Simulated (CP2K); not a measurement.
# Core excitations of maleimide, part 2 of 2

Wanted: line positions and strengths at the N K edge of maleimide.

CP2K 2026.2; core excitations of maleimide by linear-response TDDFT with core-valence separation.

So far. Step 4 (GW2X correction, N K edge): Against PBEh(45%) in aug-cc-pVDZ, the leading line moves by +4.94 eV, to 404.17 eV. Step 5 (Another functional, N K edge): Against PBEh(45%) in aug-cc-pVDZ, the leading line moves by +2.40 eV, to 401.63 eV; the strength of N3's goes from 0.0292 to 0.0314. The next line of N3 over the strength cut lies 0.04 eV higher, against 0.33.

### 6. GW2X on another functional, N K edge

Level of this step: core excitations by linear-response TDDFT with core-valence separation, all-electron GAPW, BHandHLYP, GW2X correction of the core level (CP2K).

Changed: functional from PBEh(45%) to BHandHLYP and GW2X switched on. The orbitals of the earlier run with this functional and basis are copied in, so most of the SCF is skipped.

File run.inp:

```
&GLOBAL
  PROJECT mol
  RUN_TYPE ENERGY
  PRINT_LEVEL LOW
  PREFERRED_DIAG_LIBRARY SCALAPACK
&END GLOBAL
&FORCE_EVAL
  &DFT
    BASIS_SET_FILE_NAME EMSL_BASIS_SETS
    POTENTIAL_FILE_NAME POTENTIAL
    AUTO_BASIS RI_XAS MEDIUM
    CHARGE 0
    &MGRID
      CUTOFF 300
      REL_CUTOFF 50
      NGRIDS 5
    &END MGRID
    &QS
      METHOD GAPW
    &END QS
    &POISSON
      PERIODIC NONE
      PSOLVER WAVELET
    &END POISSON
    &SCF
      SCF_GUESS RESTART
      EPS_SCF 1.0E-07
      MAX_SCF 60
    &END SCF
    &XC
      &XC_FUNCTIONAL
        &HYB_GGA_XC_BHANDHLYP
        &END HYB_GGA_XC_BHANDHLYP
      &END XC_FUNCTIONAL
      &HF
        FRACTION 0.5
        &MEMORY
          MAX_MEMORY 3600
        &END MEMORY
      &END HF
    &END XC
    &XAS_TDP
      &DONOR_STATES
        DEFINE_EXCITED BY_INDEX
        ATOM_LIST 3
        STATE_TYPES 1s
        N_SEARCH 7
        LOCALIZE
      &END DONOR_STATES
      TAMM_DANCOFF T
      N_EXCITED 30
      GRID N 150 200
      &KERNEL
        RI_REGION 3
        &XC_FUNCTIONAL
          &HYB_GGA_XC_BHANDHLYP
          &END HYB_GGA_XC_BHANDHLYP
        &END XC_FUNCTIONAL
        &EXACT_EXCHANGE
          FRACTION 0.5
        &END EXACT_EXCHANGE
      &END KERNEL
      &GW2X
      &END GW2X
    &END XAS_TDP
    &LOCALIZE
    &END LOCALIZE
  &END DFT
  &SUBSYS
    &CELL
      ABC 13 13 13
      PERIODIC NONE
    &END CELL
    &TOPOLOGY
      &CENTER_COORDINATES
      &END CENTER_COORDINATES
    &END TOPOLOGY
    &COORD
      O     2.415673   -0.358120    0.129954
      C     1.207104   -0.187351    0.064408
      N     0.544221    1.045887    0.129388
      C    -0.844243    0.883995    0.020930
      O    -1.675532    1.779056    0.041169
      C    -1.065313   -0.594511   -0.122584
      C     0.123458   -1.216673   -0.098123
      H     1.010499    1.940794    0.237422
      H    -2.061286   -1.015979   -0.225978
      H     0.345419   -2.277097   -0.176586
    &END COORD
    &KIND O
      BASIS_SET aug-cc-pVDZ
      POTENTIAL ALL
    &END KIND
    &KIND C
      BASIS_SET aug-cc-pVDZ
      POTENTIAL ALL
    &END KIND
    &KIND N
      BASIS_SET aug-cc-pVDZ
      POTENTIAL ALL
    &END KIND
    &KIND H
      BASIS_SET aug-cc-pVDZ
      POTENTIAL ALL
    &END KIND
  &END SUBSYS
&END FORCE_EVAL
```

Launch:

```bash
$ OMP_NUM_THREADS=2 cp2k.psmp -i run.inp -o run.out
```

Numbers of over 12 decimals in the logs are rounded to 6 here.

The log of the run:

```text
 [... SCF ...]
 Total energy:                                              -359.283798
 [...]
  # Start of calculations for donor state of type 1s for atom   3 of kind N
    The following localized MO(s) have been associated with the donor state(s)
    based on the overlap with the components of a minimal STO basis:
                                             Spin   MO index     overlap(sum)
                                                1          3          0.99332
[...]
4                        0.000014
      Final GW2X shift for this donor MO (eV):   2.083357
    Calculations done:
    First singlet XAS excitation energy (eV):                401.501510
    Ionization potentials for XPS (GW2X):                    406.937124
  !===========================================================================!
  !     End of TDDFPT driven X-rays absorption spectroscopy calculations      !
  !===========================================================================!
 ENERGY| Total FORCE_EVAL ( QS ) energy [hartree]           -357.436154
```

Run time: 21 s. Hardware: 2 threads of Arm Neoverse V2, shared host; peak memory 2 GiB; 36 s of CPU time.

The closing ENERGY line (-357.436 Ha) differs from the SCF total energy (-359.284 Ha); it is printed after the GW2X step and isn't used here.

Against PBEh(45%) in aug-cc-pVDZ, the leading line moves by +4.48 eV, to 403.71 eV. The next line of N3 over the strength cut lies 0.05 eV higher, against 0.33.

```csv
atom,GW2X shift (eV),core ionisation energy (eV),leading line (eV),term value (eV)
N3,2.08,406.94,403.71,3.23
```

### 7. Another basis, N K edge

Changed: basis from aug-cc-pVDZ to 6-311G**.

File run.inp:

```
&GLOBAL
  PROJECT mol
  RUN_TYPE ENERGY
  PRINT_LEVEL LOW
  PREFERRED_DIAG_LIBRARY SCALAPACK
&END GLOBAL
&FORCE_EVAL
  &DFT
    BASIS_SET_FILE_NAME EMSL_BASIS_SETS
    POTENTIAL_FILE_NAME POTENTIAL
    AUTO_BASIS RI_XAS MEDIUM
    CHARGE 0
    &MGRID
      CUTOFF 300
      REL_CUTOFF 50
      NGRIDS 5
    &END MGRID
    &QS
      METHOD GAPW
    &END QS
    &POISSON
      PERIODIC NONE
      PSOLVER WAVELET
    &END POISSON
    &SCF
      SCF_GUESS ATOMIC
      EPS_SCF 1.0E-07
      MAX_SCF 60
    &END SCF
    &XC
      &XC_FUNCTIONAL
        &HYB_GGA_XC_PBEH
          _BETA 0.45
        &END HYB_GGA_XC_PBEH
      &END XC_FUNCTIONAL
      &HF
        FRACTION 0.45
        &MEMORY
          MAX_MEMORY 3600
        &END MEMORY
      &END HF
    &END XC
    &XAS_TDP
      &DONOR_STATES
        DEFINE_EXCITED BY_INDEX
        ATOM_LIST 3
        STATE_TYPES 1s
        N_SEARCH 7
        LOCALIZE
      &END DONOR_STATES
      TAMM_DANCOFF T
      N_EXCITED 30
      GRID N 150 200
      &KERNEL
        RI_REGION 3
        &XC_FUNCTIONAL
          &HYB_GGA_XC_PBEH
            _BETA 0.45
          &END HYB_GGA_XC_PBEH
        &END XC_FUNCTIONAL
        &EXACT_EXCHANGE
          FRACTION 0.45
        &END EXACT_EXCHANGE
      &END KERNEL
    &END XAS_TDP
    &LOCALIZE
    &END LOCALIZE
  &END DFT
  &SUBSYS
    &CELL
      ABC 13 13 13
      PERIODIC NONE
    &END CELL
    &TOPOLOGY
      &CENTER_COORDINATES
      &END CENTER_COORDINATES
    &END TOPOLOGY
    &COORD
      O     2.415673   -0.358120    0.129954
      C     1.207104   -0.187351    0.064408
      N     0.544221    1.045887    0.129388
      C    -0.844243    0.883995    0.020930
      O    -1.675532    1.779056    0.041169
      C    -1.065313   -0.594511   -0.122584
      C     0.123458   -1.216673   -0.098123
      H     1.010499    1.940794    0.237422
      H    -2.061286   -1.015979   -0.225978
      H     0.345419   -2.277097   -0.176586
    &END COORD
    &KIND O
      BASIS_SET 6-311G**
      POTENTIAL ALL
    &END KIND
    &KIND C
      BASIS_SET 6-311G**
      POTENTIAL ALL
    &END KIND
    &KIND N
      BASIS_SET 6-311G**
      POTENTIAL ALL
    &END KIND
    &KIND H
      BASIS_SET 6-311G**
      POTENTIAL ALL
    &END KIND
  &END SUBSYS
&END FORCE_EVAL
```

The log of the run:

```text
 [... SCF ...]
 Total energy:                                              -359.130930
 [...]
  # Start of calculations for donor state of type 1s for atom   3 of kind N
    The following localized MO(s) have been associated with the donor state(s)
    based on the overlap with the components of a minimal STO basis:
                                             Spin   MO index     overlap(sum)
                                                1          3          0.99901
    The next best overlap for spin 1 is 0.00000 for MO with index    1
    Mulliken population analysis retricted to the associated MO(s) yields:
                                                  Spin  MO index     charge
                                                     1         3      1.000
    Calculations done:
    First singlet XAS excitation energy (eV):                396.399586
  !===========================================================================!
  !     End of TDDFPT driven X-rays absorption spectroscopy calculations      !
  !===========================================================================!
 ENERGY| Total FORCE_EVAL ( QS ) energy [hartree]           -359.130930
```

Run time: 38 s. Hardware: 2 threads; peak memory 1.4 GiB.

Against PBEh(45%) in aug-cc-pVDZ, the leading line moves by -0.19 eV, to 399.04 eV; the strength of N3's goes from 0.0292 to 0.0315. The next line of N3 over the strength cut lies 0.44 eV higher, against 0.33.

```
                    atom  energy (eV)  states  strength, one atom
N3 (bonded to 2 C and H)       399.04       1              0.0315
                               399.48       1              0.0222
                               402.17       1              0.0363
                               402.20       1              0.0070
```

### 8. Full TDDFT, N K edge

Changed: the Tamm–Dancoff approximation dropped. The orbitals of the earlier run with this functional and basis are copied in, so most of the SCF is skipped.

File run.inp:

```
&GLOBAL
  PROJECT mol
  RUN_TYPE ENERGY
  PRINT_LEVEL LOW
  PREFERRED_DIAG_LIBRARY SCALAPACK
&END GLOBAL
&FORCE_EVAL
  &DFT
    BASIS_SET_FILE_NAME EMSL_BASIS_SETS
    POTENTIAL_FILE_NAME POTENTIAL
    AUTO_BASIS RI_XAS MEDIUM
    CHARGE 0
    &MGRID
      CUTOFF 300
      REL_CUTOFF 50
      NGRIDS 5
    &END MGRID
    &QS
      METHOD GAPW
    &END QS
    &POISSON
      PERIODIC NONE
      PSOLVER WAVELET
    &END POISSON
    &SCF
      SCF_GUESS RESTART
      EPS_SCF 1.0E-07
      MAX_SCF 60
    &END SCF
    &XC
      &XC_FUNCTIONAL
        &HYB_GGA_XC_PBEH
          _BETA 0.45
        &END HYB_GGA_XC_PBEH
      &END XC_FUNCTIONAL
      &HF
        FRACTION 0.45
        &MEMORY
          MAX_MEMORY 3600
        &END MEMORY
      &END HF
    &END XC
    &XAS_TDP
      &DONOR_STATES
        DEFINE_EXCITED BY_INDEX
        ATOM_LIST 3
        STATE_TYPES 1s
        N_SEARCH 7
        LOCALIZE
      &END DONOR_STATES
      TAMM_DANCOFF F
      N_EXCITED 30
      GRID N 150 200
      &KERNEL
        RI_REGION 3
        &XC_FUNCTIONAL
          &HYB_GGA_XC_PBEH
            _BETA 0.45
          &END HYB_GGA_XC_PBEH
        &END XC_FUNCTIONAL
        &EXACT_EXCHANGE
          FRACTION 0.45
        &END EXACT_EXCHANGE
      &END KERNEL
    &END XAS_TDP
    &LOCALIZE
    &END LOCALIZE
  &END DFT
  &SUBSYS
    &CELL
      ABC 13 13 13
      PERIODIC NONE
    &END CELL
    &TOPOLOGY
      &CENTER_COORDINATES
      &END CENTER_COORDINATES
    &END TOPOLOGY
    &COORD
      O     2.415673   -0.358120    0.129954
      C     1.207104   -0.187351    0.064408
      N     0.544221    1.045887    0.129388
      C    -0.844243    0.883995    0.020930
      O    -1.675532    1.779056    0.041169
      C    -1.065313   -0.594511   -0.122584
      C     0.123458   -1.216673   -0.098123
      H     1.010499    1.940794    0.237422
      H    -2.061286   -1.015979   -0.225978
      H     0.345419   -2.277097   -0.176586
    &END COORD
    &KIND O
      BASIS_SET aug-cc-pVDZ
      POTENTIAL ALL
    &END KIND
    &KIND C
      BASIS_SET aug-cc-pVDZ
      POTENTIAL ALL
    &END KIND
    &KIND N
      BASIS_SET aug-cc-pVDZ
      POTENTIAL ALL
    &END KIND
    &KIND H
      BASIS_SET aug-cc-pVDZ
      POTENTIAL ALL
    &END KIND
  &END SUBSYS
&END FORCE_EVAL
```

The log of the run:

```text
 [... SCF ...]
 Total energy:                                              -359.098944
 [...]
  # Start of calculations for donor state of type 1s for atom   3 of kind N
    The following localized MO(s) have been associated with the donor state(s)
    based on the overlap with the components of a minimal STO basis:
                                             Spin   MO index     overlap(sum)
                                                1          3          0.99336
    The next best overlap for spin 1 is 0.00000 for MO with index    1
    Mulliken population analysis retricted to the associated MO(s) yields:
                                                  Spin  MO index     charge
                                                     1         3      0.993
    Calculations done:
    First singlet XAS excitation energy (eV):                396.789934
  !===========================================================================!
  !     End of TDDFPT driven X-rays absorption spectroscopy calculations      !
  !===========================================================================!
 ENERGY| Total FORCE_EVAL ( QS ) energy [hartree]           -359.098944
```

Wall time 20 s (2 threads); peak memory 1.9 GiB; 33 s of CPU time.

Against PBEh(45%) in aug-cc-pVDZ, the leading lines stay where they were.

### 9. Scalar relativity, N K edge

Changed: relativity from none to ZORA.

File run.inp:

```
&GLOBAL
  PROJECT mol
  RUN_TYPE ENERGY
  PRINT_LEVEL LOW
  PREFERRED_DIAG_LIBRARY SCALAPACK
&END GLOBAL
&FORCE_EVAL
  &DFT
    BASIS_SET_FILE_NAME EMSL_BASIS_SETS
    POTENTIAL_FILE_NAME POTENTIAL
    AUTO_BASIS RI_XAS MEDIUM
    CHARGE 0
    &MGRID
      CUTOFF 300
      REL_CUTOFF 50
      NGRIDS 5
    &END MGRID
    &QS
      METHOD GAPW
    &END QS
    &POISSON
      PERIODIC NONE
      PSOLVER WAVELET
    &END POISSON
    &SCF
      SCF_GUESS ATOMIC
      EPS_SCF 1.0E-07
      MAX_SCF 60
    &END SCF
    &RELATIVISTIC
      METHOD ZORA
      ZORA_TYPE MP
      TRANSFORMATION ATOM
    &END RELATIVISTIC
    &XC
      &XC_FUNCTIONAL
        &HYB_GGA_XC_PBEH
          _BETA 0.45
        &END HYB_GGA_XC_PBEH
      &END XC_FUNCTIONAL
      &HF
        FRACTION 0.45
        &MEMORY
          MAX_MEMORY 3600
        &END MEMORY
      &END HF
    &END XC
    &XAS_TDP
      &DONOR_STATES
        DEFINE_EXCITED BY_INDEX
        ATOM_LIST 3
        STATE_TYPES 1s
        N_SEARCH 7
        LOCALIZE
      &END DONOR_STATES
      TAMM_DANCOFF T
      N_EXCITED 30
      GRID N 150 200
      &KERNEL
        RI_REGION 3
        &XC_FUNCTIONAL
          &HYB_GGA_XC_PBEH
            _BETA 0.45
          &END HYB_GGA_XC_PBEH
        &END XC_FUNCTIONAL
        &EXACT_EXCHANGE
          FRACTION 0.45
        &END EXACT_EXCHANGE
      &END KERNEL
    &END XAS_TDP
    &LOCALIZE
    &END LOCALIZE
  &END DFT
  &SUBSYS
    &CELL
      ABC 13 13 13
      PERIODIC NONE
    &END CELL
    &TOPOLOGY
      &CENTER_COORDINATES
      &END CENTER_COORDINATES
    &END TOPOLOGY
    &COORD
      O     2.415673   -0.358120    0.129954
      C     1.207104   -0.187351    0.064408
      N     0.544221    1.045887    0.129388
      C    -0.844243    0.883995    0.020930
      O    -1.675532    1.779056    0.041169
      C    -1.065313   -0.594511   -0.122584
      C     0.123458   -1.216673   -0.098123
      H     1.010499    1.940794    0.237422
      H    -2.061286   -1.015979   -0.225978
      H     0.345419   -2.277097   -0.176586
    &END COORD
    &KIND O
      BASIS_SET aug-cc-pVDZ
      POTENTIAL ALL
    &END KIND
    &KIND C
      BASIS_SET aug-cc-pVDZ
      POTENTIAL ALL
    &END KIND
    &KIND N
      BASIS_SET aug-cc-pVDZ
      POTENTIAL ALL
    &END KIND
    &KIND H
      BASIS_SET aug-cc-pVDZ
      POTENTIAL ALL
    &END KIND
  &END SUBSYS
&END FORCE_EVAL
```

The log of the run:

```text
 [... SCF ...]
 Total energy:                                              -359.363921
 [...]
  # Start of calculations for donor state of type 1s for atom   3 of kind N
    The following localized MO(s) have been associated with the donor state(s)
    based on the overlap with the components of a minimal STO basis:
                                             Spin   MO index     overlap(sum)
                                                1          3          0.98904
    The next best overlap for spin 1 is 0.00000 for MO with index    1
    Mulliken population analysis retricted to the associated MO(s) yields:
                                                  Spin  MO index     charge
                                                     1         3      0.989
    Calculations done:
    First singlet XAS excitation energy (eV):                397.342705
  !===========================================================================!
  !     End of TDDFPT driven X-rays absorption spectroscopy calculations      !
  !===========================================================================!
 ENERGY| Total FORCE_EVAL ( QS ) energy [hartree]           -359.363921
```

Elapsed: 62 s, on 2 threads; peak memory 1.9 GiB; 1.8 min of CPU time.

Against PBEh(45%) in aug-cc-pVDZ, the leading line moves by +0.55 eV, to 399.78 eV.

### 10. Another input, N K edge

In this try the input is made faulty on purpose, to show what that does.

File run.inp:

```
&GLOBAL
  PROJECT mol
  RUN_TYPE ENERGY
  PRINT_LEVEL LOW
  PREFERRED_DIAG_LIBRARY SCALAPACK
&END GLOBAL
&FORCE_EVAL
  &DFT
    BASIS_SET_FILE_NAME EMSL_BASIS_SETS
    POTENTIAL_FILE_NAME POTENTIAL
    AUTO_BASIS RI_XAS MEDIUM
    CHARGE 0
    &MGRID
      CUTOFF 300
      REL_CUTOFF 50
      NGRIDS 5
    &END MGRID
    &QS
      METHOD GAPW
    &END QS
    &POISSON
      PERIODIC NONE
      PSOLVER WAVELET
    &END POISSON
    &SCF
      SCF_GUESS ATOMIC
      EPS_SCF 1.0E-07
      MAX_SCF 60
    &END SCF
    &XC
      &XC_FUNCTIONAL
        &HYB_GGA_XC_PBEH
          _BETA 0.45
        &END HYB_GGA_XC_PBEH
      &END XC_FUNCTIONAL
      &HF
        FRACTION 0.45
        &MEMORY
          MAX_MEMORY 3600
        &END MEMORY
      &END HF
    &END XC
    &XAS_TDP
      &DONOR_STATES
        DEFINE_EXCITED BY_INDEX
        ATOM_LIST 3
        STATE_TYPES 1s
        N_SEARCH 7
        LOCALIZE
      &END DONOR_STATES
      TAMM_DANCOFF T
      N_EXCITED 30
      GRID N 150 200
      &KERNEL
        RI_REGION 3
        &XC_FUNCTIONAL
          &HYB_GGA_XC_PBEH
            _BETA 0.45
          &END HYB_GGA_XC_PBEH
        &END XC_FUNCTIONAL
        &EXACT_EXCHANGE
          FRACTION 0.45
        &END EXACT_EXCHANGE
      &END KERNEL
    &END XAS_TDP
    &LOCALIZE
    &END LOCALIZE
  &END DFT
  &SUBSYS
    &CELL
      ABC 7 7 7
      PERIODIC NONE
    &END CELL
    &TOPOLOGY
      &CENTER_COORDINATES
      &END CENTER_COORDINATES
    &END TOPOLOGY
    &COORD
      O     2.415673   -0.358120    0.129954
      C     1.207104   -0.187351    0.064408
      N     0.544221    1.045887    0.129388
      C    -0.844243    0.883995    0.020930
      O    -1.675532    1.779056    0.041169
      C    -1.065313   -0.594511   -0.122584
      C     0.123458   -1.216673   -0.098123
      H     1.010499    1.940794    0.237422
      H    -2.061286   -1.015979   -0.225978
      H     0.345419   -2.277097   -0.176586
    &END COORD
    &KIND O
      BASIS_SET aug-cc-pVDZ
      POTENTIAL ALL
    &END KIND
    &KIND C
      BASIS_SET aug-cc-pVDZ
      POTENTIAL ALL
    &END KIND
    &KIND N
      BASIS_SET aug-cc-pVDZ
      POTENTIAL ALL
    &END KIND
    &KIND H
      BASIS_SET aug-cc-pVDZ
      POTENTIAL ALL
    &END KIND
  &END SUBSYS
&END FORCE_EVAL
```

The log of the run:

```text
 [... SCF ...]
 *** WARNING in pw/ps_wavelet_methods.F:234 :: Density non-zero on the ***
 *** edges of the unit cell: wrong results in WAVELET solver           ***
 *** WARNING in pw/ps_wavelet_methods.F:234 :: Density non-zero on the ***
 *** edges of the unit cell: wrong results in WAVELET solver           ***
 *** WARNING in pw/ps_wavelet_methods.F:234 :: Density non-zero on the ***
 *** edges of the unit cell: wrong results in WAVELET solver           ***
 *** WARNING in pw/ps_wavelet_methods.F:234 :: Density non-zero on the ***
[...]
Mulliken population analysis retricted to the associated MO(s) yields:
                                                  Spin  MO index     charge
                                                     1         3      0.993
    Calculations done:
    First singlet XAS excitation energy (eV):                396.459520
  !===========================================================================!
  !     End of TDDFPT driven X-rays absorption spectroscopy calculations      !
  !===========================================================================!
 ENERGY| Total FORCE_EVAL ( QS ) energy [hartree]           -359.104306
[key lines of the parts left out:]
Total energy:                                              -359.104306
```

Elapsed: 40 s, on 2 threads; peak memory 1.4 GiB; 73 s of CPU time.

The input has a fault: the box is far too small for the diffuse states. For N3 the rule picks another line of the list in the two runs, so no shift is given.

```csv
atom,energy (eV),states,"strength, one atom"
N3 (bonded to 2 C and H),398.00,1,0.0022
,399.23,1,0.0291
,400.03,1,0.0158
,401.09,1,0.0018
```

### 11. The N K edge level by level

```csv
level,exact exchange (%),N3 (eV)
PBEh(45%),45,399.23
BHandHLYP,50,401.63
PBEh(45%) + GW2X,45,404.17
BHandHLYP + GW2X,50,403.71
```

Leading lines.

### 12. Outcome

| Item | Value |
| --- | --- |
| N 1s ionisation energy, PBEh(45%) + GW2X | N3 407.15 eV |
| N K edge, leading lines, PBEh(45%) + GW2X | N3 404.17 eV |

In words: ZORA raises the N K line by 0.55 eV in this basis. With GW2X the ionisation energy of N3 follows the functional less (407.15 and 406.94 eV) than the term value does (2.98 and 3.23 eV). At the N K edge the leading line of N3 moves from 399.2 eV (PBEh(45%)) to 401.6 eV (BHandHLYP); with GW2X it lies at 404.2 eV (PBEh(45%)) and 403.7 eV (BHandHLYP). Lines are vertical, at one geometry, with no vibrational structure. GW2X ionisation energies and lines can be off by 1 to 2 eV either way, and a good line position may hide errors that cancel. These values hold no scalar relativity, about 0.2 eV for N 1s. Rydberg lines, and the discretised continuum above threshold, depend on the basis and the box.

[Banner, clock and machine lines of the logs are left out without a mark of their own.]

[Logs are printed without paths, hosts, clocks, repeated set-up lines and the standing remarks that a program may print on its own settings, such as how far it seeks lower states.]

[Hosts, paths, dates, database ids (printed as entryN), source tags and the programs' standing remarks are cut or masked in the printed files.]
